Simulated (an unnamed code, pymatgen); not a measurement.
# What cell gives these lines?

A single-phase powder gives the lines below with neutrons of λ = 1.622 Å. It contains Lu, Co and N. Its calculated density is 10.67 g/cm³.

The pattern is calculated, not measured: kinematic powder neutron diffraction, constant wavelength, bound coherent scattering lengths of natural elements, Lorentz factor 1/(sin² θ cos θ), nuclear scattering alone (pymatgen; no thermal factor). Listed are lines of intensity 0.1 or more between 0° and 150°.

| 2θ (°) | d (Å) | I |
| --- | --- | --- |
| 24.345 | 3.8462 | 6.3 |
| 34.698 | 2.7197 | 59.8 |
| 42.841 | 2.2206 | 3.9 |
| 49.885 | 1.9231 | 45.9 |
| 56.262 | 1.7201 | 5.6 |
| 62.194 | 1.5702 | 44.5 |
| 73.224 | 1.3598 | 51.8 |
| 78.480 | 1.2821 | 4.5 |
| 83.639 | 1.2163 | 30.6 |
| 88.746 | 1.1597 | 4.2 |
| 93.844 | 1.1103 | 27.1 |
| 98.973 | 1.0668 | 2.9 |
| 104.175 | 1.0279 | 53.1 |
| 115.007 | 0.9616 | 19.4 |
| 120.774 | 0.9328 | 5.9 |
| 126.910 | 0.9066 | 42.6 |
| 133.589 | 0.8824 | 4.3 |
| 141.115 | 0.8600 | 100.0 |

Q: What are the crystal system, the lattice parameters and the possible space groups?

Take 1/d² = (2 sin θ/λ)² for each line. The values are whole multiples N of one number, 0.067597 Å⁻², so the metric is cubic with N = h² + k² + l².

```
 2θ (°)  1/d² (Å⁻²)   N       hkl  a = d√N (Å)
 24.345     0.06760   1       100       3.8462
 34.698     0.13519   2       110       3.8463
 42.841     0.20279   3       111       3.8463
 49.885     0.27039   4       200       3.8463
 56.262     0.33799   5       210       3.8462
 62.194     0.40558   6       211       3.8462
 73.224     0.54078   8       220       3.8462
 78.480     0.60838   9  221, 300       3.8462
 83.639     0.67598  10       310       3.8462
 88.746     0.74356  11       311       3.8462
 93.844     0.81116  12       222       3.8462
 98.973     0.87877  13       320       3.8462
104.175     0.94636  14       321       3.8462
115.007     1.08156  16       400       3.8462
120.774     1.14916  17  410, 322       3.8462
126.910     1.21675  18  411, 330       3.8462
133.589     1.28434  19       331       3.8462
141.115     1.35195  20       420       3.8462
```

Cell: a = 3.8462 Å; volume 56.9 Å³.

In the true structure no condition holds for general hkl: the lattice is primitive. The space group sets no further condition on zones or rows. Absences alone leave P23, Pm-3, P432, P-43m and Pm-3m; intensities must choose among them.

The cell's mass is ρV/1.6605 = 366 u, which 1 × LuCo3N (365.77 u each) matches.

The pattern was computed from this structure, LuCo₃N, Pm-3m (no. 221):

```csv
site,atom,x,y,z
1a,Lu,0,0,0
3c,Co,1/2,1/2,0
1b,N,1/2,1/2,1/2
```

The structure is made up (other elements in a known structure type) and was relaxed with DFT (PBEsol) in that symmetry; it need not be stable.

What the underlying runs cost (LuCo3N), all on 4 threads of Arm Neoverse V2, shared host:

| program | run | level | atoms | k-mesh | cutoff | wall time |
| --- | --- | --- | --- | --- | --- | --- |
| pymatgen | neutron powder pattern | – | – | – | – | 1.2 s |
| unnamed code | cell relaxation | PBEsol, spin-polarised | 5 | 7×7×7 | 420 eV | 21 s |

[Logs are printed without paths, hosts, clocks, repeated set-up lines and the standing remarks that a program may print on its own settings, such as how far it seeks lower states.]

[A formula made up here can match a known compound.]
